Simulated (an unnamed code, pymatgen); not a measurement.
# What does Sc₂Ni₂I look like in a diffractometer?

Space group P-6m2 (no. 187), a = 3.8493 Å, c = 7.6666 Å.

```csv
site,atom,x,y,z
1f,I,2/3,1/3,1/2
1e,Ni,2/3,1/3,0
1c,Ni,1/3,2/3,0
2g,Sc,0,0,0.7930
```

The structure is made up (other elements in a known structure type) and was relaxed with DFT (PBEsol) in that symmetry; it need not be stable.

Predict the lines for Cu Kα (mean) X-rays, λ = 1.54184 Å, 5° to 80° (all lines), with isotropic B of 1.33 Å² (I), 1.18 Å² (Ni) and 1.36 Å² (Sc).

```csv
2θ (°),d (Å),I,hkl
11.542,7.6666,5.4,001
23.204,3.8333,32.2,002
26.743,3.3335,27.6,100
29.213,3.0571,40.2,101
35.116,2.5555,1.1,003
35.694,2.5154,100.0,102
44.681,2.0281,14.9,103
47.226,1.9246,45.2,110
47.434,1.9166,11.1,004
48.785,1.8667,0.5,111
53.258,1.7200,17.0,112
55.100,1.6668,3.1,200
55.287,1.6616,8.8,104
56.501,1.6287,5.1,201
60.191,1.5374,1.1,113
60.368,1.5333,0.4,005
60.577,1.5285,16.7,202
67.037,1.3961,3.5,203
67.203,1.3930,4.1,105
69.173,1.3581,17.2,114
74.218,1.2778,1.7,006
75.448,1.2600,2.1,210
75.607,1.2577,2.9,204
76.642,1.2433,3.5,211
```

The strongest lines are 102 at 35.69°, 110 at 47.23° and 101 at 29.21°. These are simulated lines (pymatgen; kinematic powder X-ray diffraction, neutral independent atoms without anomalous dispersion, Lorentz-polarisation factor of an unpolarised beam without monochromator).

Intensity goes as |F|² × multiplicity × Lorentz-polarisation factor, with F = Σ f exp(−B s²) × Σ exp 2πi(hx + ky + lz) over the elements, s = sin θ/λ (f in electrons):

| hkl | s (Å⁻¹) | I: f·T × phase sum | Ni: f·T × phase sum | Sc: f·T × phase sum | abs F | m | LP | I |
| --- | --- | --- | --- | --- | --- | --- | --- | --- |
| 102 | 0.199 | 40.26 × (-0.50-0.87i) | 21.20 × (-1.00) | 14.37 × (-1.71) | 74.6 | 12 | 18.6 | 100.0 |
| 112 | 0.291 | 33.18 × (1.00) | 17.17 × (2.00) | 11.27 × (-1.71) | 48.2 | 12 | 7.6 | 17.0 |
| 200 | 0.300 | 32.51 × (-0.50+0.87i) | 16.78 × (-1.00) | 10.99 × (2.00) | 30.3 | 6 | 7.0 | 3.1 |

For 102, |F| is 67 % of what all atoms in phase would give; for 200 it is 34 %.

Predict the lines for neutrons of λ = 1.622 Å, 10° to 95° (lines of intensity 1 or more), with isotropic B of 0.55 Å² (I), 0.74 Å² (Ni) and 0.58 Å² (Sc).

```csv
2θ (°),d (Å),I,hkl
12.145,7.6666,62.6,001
28.161,3.3335,11.7,100
30.768,3.0571,2.8,101
37.617,2.5154,100.0,102
47.141,2.0281,37.1,103
49.844,1.9246,63.6,110
50.065,1.9166,11.5,004
51.501,1.8667,22.2,111
58.231,1.6668,3.0,200
63.865,1.5333,8.3,005
64.089,1.5285,37.9,202
71.030,1.3961,18.1,203
71.209,1.3930,8.1,105
73.334,1.3581,35.9,114
78.796,1.2778,2.8,006
80.132,1.2600,3.7,210
85.103,1.1993,31.9,115
85.305,1.1970,49.2,212
85.645,1.1931,3.2,106
91.722,1.1301,25.5,213
91.892,1.1285,5.8,205
93.748,1.1112,23.7,300
```

The strongest lines are 102 at 37.62°, 110 at 49.84° and 001 at 12.14°. These are simulated lines (pymatgen; kinematic powder neutron diffraction, constant wavelength, bound coherent scattering lengths of natural elements, Lorentz factor 1/(sin² θ cos θ), nuclear scattering alone).

Intensity goes as |F|² × multiplicity × Lorentz factor, with F = Σ b exp(−B s²) × Σ exp 2πi(hx + ky + lz) over the elements, s = sin θ/λ (b in fm):

| hkl | s (Å⁻¹) | I: b·T × phase sum | Ni: b·T × phase sum | Sc: b·T × phase sum | abs F | m | L | I |
| --- | --- | --- | --- | --- | --- | --- | --- | --- |
| 102 | 0.199 | 5.17 × (-0.50-0.87i) | 10.00 × (-1.00) | 12.01 × (-1.71) | 33.5 | 12 | 10.2 | 100.0 |
| 005 | 0.326 | 4.98 × (-1.00) | 9.52 × (2.00) | 11.55 × (1.95) | 36.6 | 2 | 4.2 | 8.3 |
| 001 | 0.065 | 5.27 × (-1.00) | 10.27 × (2.00) | 12.26 × (0.53) | 21.8 | 2 | 89.9 | 62.6 |

For 102, |F| is 68 % of what all atoms in phase would give; for 001 it is 43 %.

Scattering powers: I Z = 53, b = 5.28 fm, Ni Z = 28, b = 10.3 fm and Sc Z = 21, b = 12.29 fm.

What the underlying runs cost (Sc2Ni2I), all on 4 threads of Arm Neoverse V1, shared host:

| program | run | level | atoms | k-mesh | cutoff | wall time |
| --- | --- | --- | --- | --- | --- | --- |
| pymatgen | X-ray powder pattern | – | – | – | – | 1.7 s |
| pymatgen | neutron powder pattern | – | – | – | – | 1.6 s |
| unnamed code | cell relaxation | PBEsol, spin-polarised | 5 | 8×8×4 | 420 eV | 96 s |

[Logs are printed without paths, hosts, clocks, repeated set-up lines and the standing remarks that a program may print on its own settings, such as how far it seeks lower states.]

[A formula made up here can match a known compound.]
